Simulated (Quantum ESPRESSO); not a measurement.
# AlAs, zinc blende or diamond type, strained in the (001) plane: a series in biaxial strain in the plane, part 4 of 6

Aim: how the results for AlAs, zinc blende or diamond type, strained in the (001) plane change with biaxial strain in the plane.

Quantum ESPRESSO 7.5; plane-wave DFT, PBE, GBRV ultrasoft pseudopotentials.

So far. Step 2 (Relaxing cell and ions of the reference):  The last row is no step: it is a fresh SCF in the final cell with a new plane-wave basis, -0 meV from the row before. Step 3 (Relaxing cell and ions, -4 %):  The last row is no step: it is a fresh SCF in the final cell with a new plane-wave basis, -0 meV from the row before.

## 6. Relaxing cell and ions, -3 %

File m1.relax.in:

```
&control
  prefix = 'm1.relax'
  outdir = './out'
  pseudo_dir = './pseudo'
  nstep = 40
  forc_conv_thr = 0.001
  calculation = 'vc-relax'
/
&system
  ibrav = 0
  nat = 4
  ntyp = 2
  ecutwfc = 50
  ecutrho = 250
  occupations = 'fixed'
/
&electrons
  conv_thr = 1e-10
  mixing_beta = 0.6
  electron_maxstep = 120
/
&ions
/
&cell
  cell_dofree = 'z'
  press_conv_thr = 0.3
/
ATOMIC_SPECIES
  Al  26.9815  al_pbe_v1.uspp.F.UPF
  As  74.9216  as_pbe_v1.uspp.F.UPF
CELL_PARAMETERS angstrom
  3.93544968237000 0.00000000000000 0.00000000000000
  0.00000000000000 3.93544968237000 0.00000000000000
  0.00000000000000 0.00000000000000 5.72685275400000
ATOMIC_POSITIONS crystal
  Al  0.000000000000 0.000000000000 0.000000000000
  As  0.500000000000 0.000000000000 0.249999996600
  Al  0.500000000000 0.500000000000 0.500000000000
  As  0.000000000000 0.500000000000 0.750000003400
K_POINTS automatic
  6 6 6 0 0 0
```

Launch:

```sh
> OMP_NUM_THREADS=1 mpirun -n 4 pw.x -nk 4 -in m1.relax.in > m1.relax.out
```

What it wrote:

```text
[banner, memory and clock lines left out]
Program PWSCF v.7.5 starts
[...]
Message from routine setup:
[...]
number of electrons       =        16.00
     number of Kohn-Sham states=            8
     kinetic-energy cutoff     =      50.0000  Ry
     charge density cutoff     =     250.0000  Ry
[...]
number of k points=    40
[...]
Dense  grid:    39963 G-vectors     FFT dimensions: (  40,  40,  60)
[...]
Starting wfcs are   16 randomized atomic wfcs
[...]
estimated scf accuracy    <       0.13088162 Ry
[...]
estimated scf accuracy    <       0.00935666 Ry
[...]
estimated scf accuracy    <       0.00117482 Ry
[...]
estimated scf accuracy    <       0.00007352 Ry
[...]
estimated scf accuracy    <       0.00007160 Ry
[...]
estimated scf accuracy    <       0.00009081 Ry
[...]
estimated scf accuracy    <       0.00016884 Ry
[...]
estimated scf accuracy    <       0.00009135 Ry
[...]
estimated scf accuracy    <       0.00007535 Ry
[...]
estimated scf accuracy    <       0.00006771 Ry
[...]
estimated scf accuracy    <       0.00000261 Ry
[...]
estimated scf accuracy    <       0.00000121 Ry
[...]
estimated scf accuracy    <       0.00000116 Ry
[...]
estimated scf accuracy    <       0.00000013 Ry
[...]
estimated scf accuracy    <       0.00000006 Ry
[...]
estimated scf accuracy    <       0.00000003 Ry
[...]
estimated scf accuracy    <       0.00000004 Ry
[...]
estimated scf accuracy    <          4.6E-09 Ry
[...]
estimated scf accuracy    <          3.3E-09 Ry
[...]
estimated scf accuracy    <          3.1E-09 Ry
[...]
estimated scf accuracy    <          2.0E-09 Ry
[...]
estimated scf accuracy    <          3.7E-10 Ry
[...]
estimated scf accuracy    <          1.5E-10 Ry
[...]
highest occupied level (ev):     5.1476
!    total energy              =     -94.09598289 Ry
     estimated scf accuracy    <          2.9E-11 Ry
[...]
one-electron contribution =       8.44846201 Ry
     hartree contribution      =       3.20666830 Ry
     xc contribution           =     -71.85342734 Ry
     ewald contribution        =     -33.89768587 Ry
     convergence has been achieved in  24 iterations
[...]
Total force =     0.000000     Total SCF correction =     0.000000
[...]
estimated scf accuracy    <       0.00000671 Ry
[...]
estimated scf accuracy    <       0.00000078 Ry
[...]
estimated scf accuracy    <       0.00000003 Ry
[...]
estimated scf accuracy    <          1.5E-09 Ry
[...]
highest occupied level (ev):     5.1024
!    total energy              =     -94.09671751 Ry
     estimated scf accuracy    <          9.1E-11 Ry
[...]
one-electron contribution =       8.35517634 Ry
     hartree contribution      =       3.22070374 Ry
     xc contribution           =     -71.83929783 Ry
     ewald contribution        =     -33.83329975 Ry
     convergence has been achieved in   5 iterations
[...]
Total force =     0.000000     Total SCF correction =     0.000000
[...]
estimated scf accuracy    <       0.00001505 Ry
[...]
estimated scf accuracy    <       0.00000172 Ry
[...]
estimated scf accuracy    <       0.00000007 Ry
[...]
estimated scf accuracy    <          3.8E-09 Ry
[...]
estimated scf accuracy    <          2.2E-10 Ry
[...]
estimated scf accuracy    <          4.7E-11 Ry
[...]
estimated scf accuracy    <          1.4E-12 Ry
[...]
highest occupied level (ev):     5.0362
!    total energy              =     -94.09748335 Ry
     estimated scf accuracy    <          5.6E-14 Ry
[...]
one-electron contribution =       8.21769487 Ry
     hartree contribution      =       3.24127478 Ry
     xc contribution           =     -71.81823305 Ry
     ewald contribution        =     -33.73821995 Ry
     convergence has been achieved in   8 iterations
[...]
Total force =     0.000000     Total SCF correction =     0.000000
[...]
estimated scf accuracy    <       0.00002898 Ry
[...]
estimated scf accuracy    <       0.00000342 Ry
[...]
estimated scf accuracy    <       0.00000014 Ry
[...]
estimated scf accuracy    <          7.6E-09 Ry
[...]
estimated scf accuracy    <          7.8E-10 Ry
[...]
estimated scf accuracy    <          1.2E-10 Ry
[...]
estimated scf accuracy    <          1.1E-11 Ry
[...]
highest occupied level (ev):     4.9458
!    total energy              =     -94.09788937 Ry
     estimated scf accuracy    <          2.1E-13 Ry
[...]
one-electron contribution =       8.02839006 Ry
     hartree contribution      =       3.26938583 Ry
     xc contribution           =     -71.78875917 Ry
     ewald contribution        =     -33.60690609 Ry
     convergence has been achieved in   8 iterations
[...]
Total force =     0.000000     Total SCF correction =     0.000000
[...]
estimated scf accuracy    <       0.00000001 Ry
[...]
estimated scf accuracy    <          1.4E-09 Ry
[...]
estimated scf accuracy    <          4.8E-11 Ry
[...]
estimated scf accuracy    <          2.0E-12 Ry
[...]
highest occupied level (ev):     4.9441
!    total energy              =     -94.09788953 Ry
     estimated scf accuracy    <          9.2E-14 Ry
[...]
one-electron contribution =       8.02462966 Ry
     hartree contribution      =       3.26994114 Ry
     xc contribution           =     -71.78816774 Ry
     ewald contribution        =     -33.60429259 Ry
     convergence has been achieved in   5 iterations
[...]
Total force =     0.000000     Total SCF correction =     0.000000
[...]
number of electrons       =        16.00
     number of Kohn-Sham states=            8
     kinetic-energy cutoff     =      50.0000  Ry
     charge density cutoff     =     250.0000  Ry
[...]
number of k points=    40
[...]
Dense  grid:    41107 G-vectors     FFT dimensions: (  40,  40,  60)
[...]
Starting wfcs are   16 randomized atomic wfcs
[...]
estimated scf accuracy    <       0.13212389 Ry
[...]
estimated scf accuracy    <       0.00925540 Ry
[...]
estimated scf accuracy    <       0.00114574 Ry
[...]
estimated scf accuracy    <       0.00011076 Ry
[...]
estimated scf accuracy    <       0.00001398 Ry
[...]
estimated scf accuracy    <       0.00003423 Ry
[...]
estimated scf accuracy    <       0.00000361 Ry
[...]
estimated scf accuracy    <       0.00000054 Ry
[...]
estimated scf accuracy    <       0.00000010 Ry
[...]
estimated scf accuracy    <       0.00000006 Ry
[...]
estimated scf accuracy    <       0.00000008 Ry
[...]
estimated scf accuracy    <          3.1E-09 Ry
[...]
estimated scf accuracy    <          4.4E-09 Ry
[...]
estimated scf accuracy    <          2.6E-10 Ry
[...]
estimated scf accuracy    <          1.5E-11 Ry
[...]
estimated scf accuracy    <          3.8E-12 Ry
[...]
highest occupied level (ev):     4.9440
!    total energy              =     -94.09789898 Ry
     estimated scf accuracy    <          8.8E-13 Ry
[...]
one-electron contribution =       8.02453497 Ry
     hartree contribution      =       3.26993593 Ry
     xc contribution           =     -71.78807730 Ry
     ewald contribution        =     -33.60429259 Ry
     convergence has been achieved in  17 iterations
[...]
Total force =     0.000000     Total SCF correction =     0.000000
[...]
```

Elapsed: 54 s, on 4 MPI ranks of Arm Neoverse V1, shared host; peak memory 0.41 GiB; 3.6 min of CPU time.

Step by step:

| step | energy less that of the first step (eV) | largest force (eV/Å) | volume (Å³) |
| --- | --- | --- | --- |
| 1 | 0.0000 | 0.0000 | 88.70 |
| 2 | -0.0100 | 0.0000 | 89.22 |
| 3 | -0.0204 | 0.0000 | 90.00 |
| 4 | -0.0259 | 0.0000 | 91.10 |
| 5 | -0.0259 | 0.0000 | 91.12 |
| 6 | -0.0261 | 0.0000 | 91.12 |

| conventional cell, symmetrised | before | after | change |
| --- | --- | --- | --- |
| a (Å) | 3.935 | 3.935 | -0.0 % |
| b (Å) | 3.935 | 3.935 | -0.0 % |
| c (Å) | 5.727 | 5.884 | +2.7 % |
| volume (Å³/atom) | 22.17 | 22.78 | +2.7 % |

The relaxed structure:

```xyz
4
Lattice="3.9354 0.0000 0.0000 0.0000 3.9354 0.0000 0.0000 0.0000 5.8836" Properties=species:S:1:pos:R:3 pbc="T T T"
Al    0.0000    0.0000    0.0000
As    1.9677    0.0000    1.4709
Al    1.9677    1.9677    2.9418
As    0.0000    1.9677    4.4127
```

 The last row is no step: it is a fresh SCF in the final cell with a new plane-wave basis, -0 meV from the row before.

Read from the output:

```
free energy                    : -1280.2671 eV
valence top, on the run's zero : 4.944 eV
```

## 7. Ground state, -3 %

File m1.scf.in:

```
&control
  prefix = 'm1.scf'
  outdir = './out'
  pseudo_dir = './pseudo'
  calculation = 'scf'
  tprnfor = .true.
/
&system
  ibrav = 0
  nat = 4
  ntyp = 2
  ecutwfc = 40
  ecutrho = 200
  occupations = 'fixed'
  nbnd = 12
/
&electrons
  conv_thr = 1e-09
  mixing_beta = 0.6
  electron_maxstep = 120
/
ATOMIC_SPECIES
  Al  26.9815  al_pbe_v1.uspp.F.UPF
  As  74.9216  as_pbe_v1.uspp.F.UPF
CELL_PARAMETERS angstrom
  3.93544968200000 0.00000000000000 0.00000000000000
  0.00000000000000 3.93544968200000 0.00000000000000
  0.00000000000000 0.00000000000000 5.88355237600000
ATOMIC_POSITIONS crystal
  Al  0.000000000000 0.000000000000 0.000000000000
  As  0.500000000000 0.000000000000 0.250000004200
  Al  0.500000000000 0.500000000000 0.500000000000
  As  0.000000000000 0.500000000000 0.749999995800
K_POINTS automatic
  6 6 6 0 0 0
```

Launch:

```sh
> OMP_NUM_THREADS=1 mpirun -n 4 pw.x -nk 4 -in m1.scf.in > m1.scf.out
```

What it wrote:

```text
[banner, memory and clock lines left out]
Program PWSCF v.7.5 starts
[...]
Message from routine setup:
[...]
number of electrons       =        16.00
     number of Kohn-Sham states=           12
     kinetic-energy cutoff     =      40.0000  Ry
     charge density cutoff     =     200.0000  Ry
[...]
number of k points=    40
[...]
Dense  grid:    29351 G-vectors     FFT dimensions: (  36,  36,  54)
[...]
Starting wfcs are   16 randomized atomic wfcs
[...]
estimated scf accuracy    <       0.13083767 Ry
[...]
estimated scf accuracy    <       0.01047373 Ry
[...]
estimated scf accuracy    <       0.00122640 Ry
[...]
estimated scf accuracy    <       0.00006099 Ry
[...]
estimated scf accuracy    <       0.00000938 Ry
[...]
estimated scf accuracy    <       0.00000036 Ry
[...]
estimated scf accuracy    <       0.00000006 Ry
[...]
estimated scf accuracy    <          2.4E-09 Ry
[...]
estimated scf accuracy    <          1.5E-09 Ry
[...]
highest occupied, lowest unoccupied level (ev):     4.9443    6.1924
!    total energy              =     -94.09780242 Ry
     estimated scf accuracy    <          1.5E-11 Ry
[...]
one-electron contribution =       8.02555773 Ry
     hartree contribution      =       3.26997198 Ry
     xc contribution           =     -71.78903952 Ry
     ewald contribution        =     -33.60429260 Ry
     convergence has been achieved in  10 iterations
[...]
Total force =     0.000000     Total SCF correction =     0.000002
[...]
```

The job ended after 7.5 s (4 MPI ranks; peak memory 0.33 GiB).

This step gave:

```
free energy                          : -1280.2658 eV
conduction bottom, on the run's zero : 6.192 eV
gap by band count                    : 1.248 eV
```

## 8. Complex bands with pwcond.x, -3 %

File m1.cbs.in:

```
&inputcond
  outdir = './out'
  prefixl = 'm1.scf'
  band_file = 'm1.cbs'
  ikind = 0
  ewind = 4.0
  epsproj = 1e-05
  nz1 = 7
  energy0 = 3.5
  denergy = -0.1
/
3
  0.00000000 0.00000000 1.00000000
  0.50000000 0.00000000 1.00000000
  0.50000000 0.50000000 1.00000000
46
```

Launch:

```sh
> OMP_NUM_THREADS=1 mpirun -n 4 pwcond.x -in m1.cbs.in > m1.cbs.out
```

What it wrote:

```text
[banner, memory and clock lines left out]
Program PWCOND v.7.5 starts
[citation notice left out]

[...]
./out/m1.scf.save/

     IMPORTANT: XC functional enforced from input :
     Exchange-correlation= PBE
                           (   1   4   3   4   0   0   0)
     Any further DFT definition will be discarded
     Please, verify this is what you really want

     Reading collected, re-writing distributed wavefunctions

===== INPUT FILE containing the left lead =====

     GEOMETRY:

     lattice parameter (alat)  =       7.4369  a.u.
[...]
-0.2733695   0.0000000   3.4000000
   0.3086104  -0.0000000   3.4000000
  -0.4196696   0.0000000   3.4000000
[... further energies and points left out ...]
---  E-Ef =   -0.9000000  k =    0.5000000   0.5000000
---  ie =         45  ik =          3
 Nchannels of the left tip =            0
 Right moving states:
   k1(2pi/a)   k2(2pi/a)   E-Ef (eV)
 Left moving states:
   k1(2pi/a)   k2(2pi/a)   E-Ef (eV)

---  E-Ef =   -1.0000000  k =    0.5000000   0.5000000
---  ie =         46  ik =          3
 Nchannels of the left tip =            0
 Right moving states:
   k1(2pi/a)   k2(2pi/a)   E-Ef (eV)
 Left moving states:
   k1(2pi/a)   k2(2pi/a)   E-Ef (eV)

[...]
```

Elapsed: 2.8 min, on 4 MPI ranks; peak memory 0.3 GiB; 11 min of CPU time.

The run finished, but its numbers are not taken as the system's. The fault: open channels inside the gap, a failure of the reduced basis.

(Continued in part 5 of 6.)

[Logs are printed without paths, hosts, clocks, repeated set-up lines and the standing remarks that a program may print on its own settings, such as how far it seeks lower states.]

[Hosts, paths, dates, database ids (printed as entryN), source tags and the programs' standing remarks are cut or masked in the printed files.]

[Maps of the electrostatic potential energy from the unnamed code leave out the sawtooth potential of an applied field or a dipole correction, so their vacuum need not be flat; planar profiles and work functions include it.]
